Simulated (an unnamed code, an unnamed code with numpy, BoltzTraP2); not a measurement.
# MgTe2Pb (invented, CuAu-ordered zincblende type): |S| of electrons against n = N_ionised, fitted and tested on a withheld row

System: MgTe2Pb (invented, CuAu-ordered zincblende type), 1 Mg, 1 Pb and 2 Te in the cell, space group P-4m2. Cell as run: a = 4.754, b = 4.754, c = 6.994 Å, angles 90.0, 90.0, 90.0°, 4 atoms. From the study “MgTe2Pb (invented, CuAu-ordered zincblende type): polar coupling, polarons and model mobilities”.

Method: DFT PBEsol, scalar-relativistic, plane waves, PAW (unnamed code). Settings shared by all rows: cutoff 420 eV. The relaxation-time mobilities include in-scattering, computed again from the inputs after a first pass without it. The continuum model cannot tell whether a carrier traps itself on a few atoms, as holes do in many halides and oxides. Two models stand side by side: the polaron model dresses the carrier and counts polar modes alone, while the relaxation-time model keeps the bare mass and adds acoustic and impurity scattering, so their mobilities need not agree. Hellwarth's formula also reads low where kT is well under the phonon energy, by about 3kT/2ħω. These are closed-form models on parabolic, isotropic bands, good for trends.

Parabolic valleys; elastic rates added, polar scattering with in-scattering (Rode's ladder).

Results; the value marked ? is withheld:

```
n = N_ionised (cm⁻³)  |S| of electrons (μV/K)
            1.000e15                     1043
            1.000e16                      846
            1.000e17                        ?
            1.000e18                      471
            1.000e19                      284
            1.000e20                      113
```

Choose a law, fit it, and give the withheld |S| of electrons (n = N_ionised = 1.000e17 cm⁻³).

**Law.** For a non-degenerate semiconductor the Seebeck coefficient moves by (k/e) ln 10 = 198 μV/K for each decade of carriers, a straight line in log10 n. Only rows with |S| over 200 μV/K (a picked bound, near the onset of degeneracy) and past any maximum of |S| are used. In symbols, S = c0 + c1 log10 n, with |S| of electrons in μV/K.

**Fit.** Least squares on 4 rows: the means are 17 for log10 n and 661 for the value; the sums about the means are Sxx = 10 and Sxy = -1893. So c1 = Sxy/Sxx = -189.3 and c0 = 661 − c1 × 17 = 3879.1.

```
n = N_ionised (cm⁻³)  log10 n  computed     fit  computed − fit
            1.000e15       15      1043  1039.6             3.4
            1.000e16       16       846   850.3            -4.3
            1.000e18       18       471   471.7            -0.7
            1.000e19       19       284   282.4             1.6
```

The slope is -189 μV/K a decade, 95 % of the non-degenerate 198.

**Prediction.** At n = N_ionised = 1.000e17 cm⁻³, log10 n = 17, so the law predicts 661.0 μV/K. The computed value is 654 μV/K, 7.0 below the prediction (1.1 % of it). The row lies between fitted rows, so this is an interpolation. The miss is 2.4 times the rms residual of the fit, 2.9.

Measured cost of this study's runs, whether or not they are used above (PBEsol, MgTe2Pb, 4 atoms), all on 2 threads of AMD EPYC 9R45 (Zen 5), shared host:

| program | run | k-mesh | cutoff | dense mesh | runs | wall time |
| --- | --- | --- | --- | --- | --- | --- |
| unnamed code | SCF | 4×4×4 | 420 eV | – | 1 | 1.1 s |
| unnamed code | cell relaxation | 4×4×4 | 420 eV | – | 1 | 4.7 s |
| unnamed code | cell relaxation | 6×6×4 | 420 eV | – | 2 | 4.4 to 14 s each |
| unnamed code | SCF | 6×6×4 | 420 eV | – | 3 | 1.8 to 2.3 s each |
| unnamed code | SCF, dense-mesh levels and bands, from a saved state | 6×6×4 | 420 eV | 12×12×8 | 1 | 13 s |
| unnamed code | SCF and states at listed k-points, from a saved state | 6×6×4 | 420 eV | – | 2 | 3.2 to 18 s each |
| BoltzTraP2 | BoltzTraP2 interpolation and integration | – | – | 12×12×8 | 1 | 2.7 s |
| unnamed code | relaxation of atoms and states at listed k-points | 6×6×4 | 420 eV | – | 6 | 6.2 to 14 s each |
| unnamed code | DFPT phonons | 6×6×4 | 420 eV | – | 1 | 71 s |

[Launcher and loader lines and one remark on files are left out of these logs.]

[Logs are printed without paths, hosts, clocks, repeated set-up lines and the standing remarks that a program may print on its own settings, such as how far it seeks lower states.]

[Hosts, paths, dates, database ids (printed as entryN), source tags and the programs' standing remarks are cut or masked in the printed files.]
